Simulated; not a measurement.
# From HSE06 to G0W0: MoS2/WS2 (heterobilayer), part 2 of 2

Wanted: the fundamental gap of MoS2/WS2 (heterobilayer) with a many-body correction, and what it costs.

HSE06, then G0W0 on it, plane waves, PAW. Known limits of the many-body steps: not at the basis limit; coarse mesh for a sheet; no spin-orbit coupling.

So far. Step 2 (The starting point: HSE06): The gap is indirect, with the least direct gap 0.60 eV higher.

In doubt: masses and optical values from hybrid runs of this build are listed as unsure, which bears on the screening that GW takes from such a start.

## (3) G0W0 on the 9×9×1 mesh

G0W0 replaces the xc potential by the self-energy, built once from these orbitals. Only a window of levels is corrected, while the sums run over the empty bands that the input names.

This step: G0W0 on HSE06, plane waves, PAW.

The input, input.yaml:

```yaml
crystal:
  lattice:
    - [3.1191152314, 0.0, 0.0]
    - [-1.5595576157, 2.7012330277, 0.0]
    - [0.0, 0.0, 41.1]
  atoms:
    - { symbol: Mo, position: [0.3333333333, 0.6666666667, 0.4289241179] }
    - { symbol: S, position: [0.6666666667, 0.3333333333, 0.4668383711] }
    - { symbol: S, position: [0.6666666667, 0.3333333333, 0.3908891087] }
    - { symbol: W, position: [0.6666666667, 0.3333333333, 0.5708371554] }
    - { symbol: S, position: [0.0, 0.0, 0.6091108913] }
    - { symbol: S, position: [0.0, 0.0, 0.5325929808] }
  periodic: [true, true, false]
kpoints:
  mp_grid: { grid: [9, 9, 1] }
hamiltonian:
  xc: hse06
  pseudopotentials: { kind: paw, paw: { folder: "./paw" } }
scf:
  occupations: { method: fixed }
gw:
  n_empty_bands: 312
  ecut_chi: 54
  qp_bands: [v2, c2]
  qp_kpoints: band_edges
  screening: { model: contour_deformation }
```

Run with:

```bash
dft run input.yaml --threads 3 --pin off --max-ram 92160MiB --backend cuda --events-out ev --progress --plain --runs-dir out --devices 1 --max-vram 13GiB
```

Numbers of over 12 decimals in the logs are rounded to 6 here.

Log:

```text
GPUs: using 1 of 1 available (devices: 1).
[...]
GPU FFT provider: cuFFT
GPU libraries: cuBLAS 13.8.2, cuFFT 12.4.0, cuSOLVER 12.3.4
Crystal: 6 atoms, lattice volume = 346.286 Å³
Basis set: ecut = 420 eV, 6713 PW (Γ)
Bands: 32, of which v1, the nominal top of the filled ones, is band 26 counted from 1 (25 counted from 0)
Symmetry: 6 space group operations
[...]
k-points: 12 of 81 (time reversal used)
[...]
GPU buffer pool allocated for 165888 grid points (all kernels)
[...]
SCF iter  15: F=-18955.127409 eV  HF=-18955.127411 eV  |F-HF|=1.59e-6  |Δ(HF+E_count)|=   1.23e-5  Δρ=4.64e-5  dr2=5.03e-6  ethr=3.41e-7  ⟨swp⟩=2.9  Hψ=875  notcnv=0
SCF 1 stopped early in 15 iterations: F = -18955.127409 eV  dr2 = 5.03e-6
[...]
GPU FFT provider: cuFFT
GPU libraries: cuBLAS 13.8.2, cuFFT 12.4.0, cuSOLVER 12.3.4
[...]
GPU buffer pool allocated for 165888 grid points (all kernels)
[...]
Frozen-core exchange: fock
SCF iter   1: F=—  HF=-18960.232919 eV  |F-HF|=—  |Δ(HF+E_count)|=         —  Δρ=5.10e-3  dr2=1.69e-1  ethr=9.67e-8  ⟨swp⟩=9.8  Hψ=2604  notcnv=0
[...]
SCF iter   8: F=-18960.209239 eV  HF=-18960.209248 eV  |F-HF|=8.22e-6  |Δ(HF+E_count)|=   7.32e-5  Δρ=4.84e-5  dr2=1.49e-5  ethr=8.97e-8  ⟨swp⟩=4.1  Hψ=1189  notcnv=0
SCF 2 stopped early in 8 iterations: F = -18960.209239 eV  dr2 = 1.49e-5
[...]
hybrid outer 1: dexx = +1.797e-2 eV, tail = 4.95e-5 eV
GPU FFT provider: cuFFT
GPU libraries: cuBLAS 13.8.2, cuFFT 12.4.0, cuSOLVER 12.3.4
GPU buffer pool allocated for 165888 grid points (all kernels)
[...]
Frozen-core exchange: fock
SCF iter   1: F=—  HF=-18960.209275 eV  |F-HF|=—  |Δ(HF+E_count)|=         —  Δρ=3.32e-5  dr2=5.04e-6  ethr=4.76e-7  ⟨swp⟩=3.0  Hψ=876  notcnv=0
[...]
SCF iter   5: F=-18960.209276 eV  HF=-18960.209276 eV  |F-HF|=1.49e-8  |Δ(HF+E_count)|=   4.31e-8  Δρ=1.23e-6  dr2=2.72e-8  ethr=3.60e-11  ⟨swp⟩=3.8  Hψ=1817  notcnv=0
eigensolver tolerance schedule: the retry pair's looser diagonalisation over-reported the residual by 0.18 of it (diagonalisation noise at 0.19 of the residual, at the tolerance the schedule requests for it); recorded, not acted on — ethr = c·dr2/N_el stays at c = 1.0e-1
SCF 3 converged in 5 iterations: F = -18960.209276 eV  dr2 = 2.72e-8
[...]
NSCF: frozen V_eff on 12 k-points
Exchange-term sweep: 0 of 12 (spin, k) points
Exchange-term sweep: 1 of 12 (spin, k) points
Exchange-term sweep: 2 of 12 (spin, k) points
Exchange-term sweep: 3 of 12 (spin, k) points
Exchange-term sweep: 4 of 12 (spin, k) points
Exchange-term sweep: 5 of 12 (spin, k) points
Exchange-term sweep: 6 of 12 (spin, k) points
Exchange-term sweep: 7 of 12 (spin, k) points
Exchange-term sweep: 8 of 12 (spin, k) points
Exchange-term sweep: 9 of 12 (spin, k) points
Exchange-term sweep: 10 of 12 (spin, k) points
Exchange-term sweep: 11 of 12 (spin, k) points
Exchange-term sweep: 12 of 12 (spin, k) points
G₀W₀ screening: q 1/12
[... further progress lines ...]
[...]
Free energy (F): -18960.209276 eV
Frozen-core exchange: fock
[...]
Internal energy: -18960.209276 eV  (E = F + TS)
E sigma→0 (E₀):  -18960.209276 eV
Fermi energy:    -5.551059 eV
[...]
--- Band table (eV; the first three rows and the last of 12) ---
  k-point 0: bands = [... 22 lower, -7.8845, -7.8845, -6.6748, -5.5511, -2.6508, -2.6508, -2.3980]
  k-point 1: bands = [... 22 lower, -7.8803, -7.4072, -6.7204, -5.9499, -2.8770, -2.7901, -2.6858]
  k-point 2: bands = [... 22 lower, -8.2365, -7.6271, -7.1258, -6.9317, -3.5095, -3.1000, -3.0087]
  k-point 11: bands = [... 22 lower, -9.1304, -8.8549, -6.2416, -6.1554, -3.8918, -3.5667, -2.4820]
  the weakly bound empty levels are not read free of the cell's end (exact_exchange)
  guard bands above this table: 3 of the run's 32 bands. The solve was not asked for them (output.publish_guard_bands: true or output.eigenvalues: true publishes all)
--- G₀W₀: contour deformation, 7 samples at zero and on the imaginary axis and 2 off it, 81 q-points, 312 empty bands' worth ---
  eigenvalues of the whole cell's RPA ε∞ on this k-mesh (on a slab, of 1 + 4πα/V) = 1.2372, 4.1364, 4.1364; static W/v taken at q = 0 is 0.417856
  bands read: the sum over 338 bands ends inside a degenerate multiplet in 1 slot, whose members it reads at an even weight; the widest, k=0: bands 338 to 339 (counted from 1) at 1/2 each
  gw.qp_kpoints: band_edges: 9 of 12 stored k-points solved, in 1 pass; an edge of the gap read off the rows below is read off those points alone
    valence top: of the k-points left out ik 8 came nearest to being solved in a further pass, in band 26 (counted from 1, as in the quasiparticle table): it holds the edge there only if its correction is more favourable than any solved in that band by at least 1.121 eV; those differ by 0.161 eV
    conduction bottom: of the k-points left out ik 3 came nearest to being solved in a further pass, in band 27 (counted from 1, as in the quasiparticle table): it holds the edge there only if its correction is more favourable than any solved in that band by at least 0.464 eV; those differ by 0.213 eV
    ik  band        ε_KS         Σx   Σc(E_QP)       V_xc       Z   E_QP_lin       E_QP  E_QP is
     0    25     -6.6748   -18.5537     1.2141   -17.6320  0.7694    -6.3836    -6.3825  root
     0    26     -5.5511   -19.3738     0.9429   -18.7840  0.7785    -5.1991    -5.1979  root
     0    27     -2.6508   -13.5851    -3.6624   -17.8891  0.7700    -2.0021    -2.0093  root
     0    28     -2.6508   -13.5851    -3.6624   -17.8891  0.7700    -2.0021    -2.0093  root
     1    25     -6.7204   -18.8097     1.2541   -17.8739  0.7690    -6.4033    -6.4020  root
     1    26     -5.9499   -19.3546     1.0923   -18.6232  0.7766    -5.5904    -5.5890  root
     1    27     -2.8770   -13.3371    -3.5346   -17.4567  0.7660    -2.2858    -2.2921  root
     1    28     -2.7901   -13.5295    -3.7294   -17.8850  0.7721    -2.1573    -2.1639  root
     2    25     -7.1258   -19.1287     1.3999   -18.0782  0.7667    -6.7781    -6.7763  root
     2    26     -6.9317   -19.2629     1.3755   -18.2727  0.7680    -6.5483    -6.5464  root
     2    27     -3.5095   -13.1765    -3.4367   -17.1721  0.7756    -2.9459    -2.9507  root
     2    28     -3.1000   -14.2404    -3.5317   -18.4179  0.7641    -2.4470    -2.4544  root
     5    25     -6.9359   -19.2084     1.3517   -18.2174  0.7667    -6.5769    -6.5752  root
     5    26     -6.6379   -19.3517     1.3146   -18.4098  0.7719    -6.2669    -6.2652  root
     5    27     -3.4652   -13.1417    -3.3663   -17.0653  0.7765    -2.9032    -2.9079  root
     5    28     -3.1713   -13.5660    -3.4750   -17.6488  0.7705    -2.5574    -2.5636  root
     6    25     -7.3017   -19.5445     1.5066   -18.4497  0.7630    -6.8923    -6.8899  root
     6    26     -7.2630   -19.5581     1.4801   -18.4663  0.7661    -6.8768    -6.8747  root
     6    27     -3.7608   -13.3822    -3.3529   -17.3067  0.7778    -3.1845    -3.1892  root
     6    28     -3.3502   -13.8762    -3.5502   -18.0338  0.7729    -2.7370    -2.7428  root
     7    25     -7.1278   -19.0028     1.4966   -17.8092  0.7756    -6.8261    -6.8248  root
     7    26     -7.0428   -19.2726     1.4220   -18.2717  0.7649    -6.6241    -6.6217  root
     7    27     -3.4139   -14.5379    -3.6233   -18.8003  0.7670    -2.7681    -2.7748  root
     7    28     -2.8917   -14.9958    -3.8367   -19.4519  0.7653    -2.2654    -2.2724  root
     9    25     -7.1251   -19.4010     1.3628   -18.4279  0.7661    -6.7374    -6.7353  root
     9    26     -7.0205   -19.4831     1.3318   -18.5408  0.7681    -6.6330    -6.6311  root
     9    27     -3.6893   -13.7183    -3.3622   -17.6644  0.7767    -3.1005    -3.1055  root
     9    28     -3.0347   -13.7011    -3.5072   -17.7821  0.7745    -2.4554    -2.4609  root
    10    25     -6.6208   -18.9036     0.9905   -18.2455  0.7743    -6.2896    -6.2883  root
    10    26     -6.5830   -19.0435     0.9752   -18.4357  0.7718    -6.2172    -6.2157  root
    10    27     -3.5071   -15.7601    -3.4924   -19.9784  0.7619    -2.7725    -2.7812  root
    10    28     -3.0448   -15.4310    -3.4725   -19.5129  0.7760    -2.4296    -2.4354  root
    11    25     -6.2416   -19.1824     0.6487   -18.9561  0.7682    -5.8209    -5.8192  root
    11    26     -6.1554   -18.7387     0.7129   -18.2860  0.7824    -5.8959    -5.8952  root
    11    27     -3.8918   -16.0887    -3.2720   -20.1314  0.7654    -3.1124    -3.1211  root
    11    28     -3.5667   -15.7290    -3.2283   -19.6011  0.7827    -2.9174    -2.9229  root
```

The job ended after 3.2 min (1 × NVIDIA H100 80GB HBM3 (shared by 6 runs) with 3 threads of AMD EPYC 7R13 (Zen 3), shared host; peak memory 2.8 GiB).

Numbers from this step:

```yaml
bands_summed: 338
plane_waves_in_the_screening_matrix: 283
q_points_in_the_mesh: 81
g0w0_gap_on_the_mesh: 2.009 eV
k_of_the_valence_top: 0, 0, 0
k_of_the_conduction_bottom: 0.1111, 0.2222, 0
starting_gap_on_the_mesh: 1.659 eV
z_at_the_valence_top: 0.7785
z_at_the_conduction_bottom: 0.7778
least_direct_g0w0_gap_on_the_computed_points: 2.698 eV
```

The gap on the mesh goes from 1.66 eV to 2.01 eV, a correction of +0.35 eV, though a band edge has moved to another state.

Limits: finite bands, cutoff and mesh; coarse mesh for a sheet; no spin-orbit coupling. v1 is the top filled band, c1 the lowest empty one. Levels before and after the correction, in eV, zero at the valence-band top of each column:

|  | conduction bottom | valence top |
| --- | --- | --- |
| HSE06 | 1.66 | 0.00 |
| G0W0 | 2.01 | 0.00 |

|  | level | occupation | energy (eV) |
| --- | --- | --- | --- |
| HSE06 | Γ v2 | 2 | -1.124 |
| HSE06 | Γ v1 | 2 | 0.000 |
| HSE06 | Γ c1-c2 | 0 | 2.900 |
| HSE06 | (0.111 0.222 0) v2 | 2 | -1.751 |
| HSE06 | (0.111 0.222 0) v1 | 2 | -1.712 |
| HSE06 | (0.111 0.222 0) c1 | 0 | 1.790 |
| HSE06 | (0.111 0.222 0) c2 | 0 | 2.201 |
| G0W0 | Γ v2 | 2 | -1.185 |
| G0W0 | Γ v1 | 2 | 0.000 |
| G0W0 | Γ c1-c2 | 0 | 3.189 |
| G0W0 | (0.111 0.222 0) v2 | 2 | -1.692 |
| G0W0 | (0.111 0.222 0) v1 | 2 | -1.677 |
| G0W0 | (0.111 0.222 0) c1 | 0 | 2.009 |
| G0W0 | (0.111 0.222 0) c2 | 0 | 2.455 |

How the two edges are built up, in eV (the quasiparticle level is the starting level plus Σx plus Σc less Vxc):

| run | edge | start | Σx | Σc | Vxc | Z | QP |
| --- | --- | --- | --- | --- | --- | --- | --- |
| G0W0 | valence top | -5.55 | -19.37 | 0.94 | -18.78 | 0.78 | -5.20 |
| G0W0 | conduction bottom | -3.76 | -13.38 | -3.35 | -17.31 | 0.78 | -3.19 |

For a hybrid start, Vxc holds its share of exact exchange. Where G0W0 reorders the edges (G0W0), the two states listed lie further apart at the start than the starting gap.

## (4) What came out

```
HSE06 gap            : 1.66 eV, indirect
G0W0 gap on the mesh : 2.01 eV, from k = Γ to k = (0.111, 0.222, 0.000)
GW settings          : 9×9×1 mesh, 312 empty bands, screening to 54 eV
known limits         : not at the basis limit; coarse mesh for a sheet; no spin-orbit coupling
```

What this shows: G0W0 changes the gap by +0.35 eV, from 1.66 eV to 2.01 eV on the mesh. The two states that bound the G0W0 gap shift by +0.35 and +0.57 eV on the run's own scale; in a sheet such absolute shifts are far from their band limit. G0W0 reorders the edges: its gap runs from Γ to (0.111, 0.222, 0.000), states that lie 1.79 eV apart in HSE06. Like for like they move by +0.22 eV; the correction varies over the zone, so a rigid shift is only rough here. Z is 0.78 and 0.78 at the edges, as usual for well-defined quasiparticles. The GW step took 3.2 min, about 4.4 times the 44 s of the HSE06 step. Bands and cutoff are finite, so the gap is not at the basis limit. The miss can reach some tenths of an eV and take either sign; the mesh is an error of its own. The mesh in the plane is coarse for a sheet; gap and any exciton binding can still move on denser ones. The many-body steps are scalar-relativistic: spin-orbit coupling is not in them.

[Paths, hosts, dates, memory and timing lines, banners, echoed tables and standing remarks are left out of the program output.]

[Logs are printed without paths, hosts, clocks, repeated set-up lines and the standing remarks that a program may print on its own settings, such as how far it seeks lower states.]

[Runs of the session that timed out or met a known fault of the program may be left out.]

[Cells called generated may have been cut or substituted from an entry of the Crystallography Open Database or the Materials Project.]

[Hosts, paths, dates, database ids (printed as entryN), source tags and the programs' standing remarks are cut or masked in the printed files.]
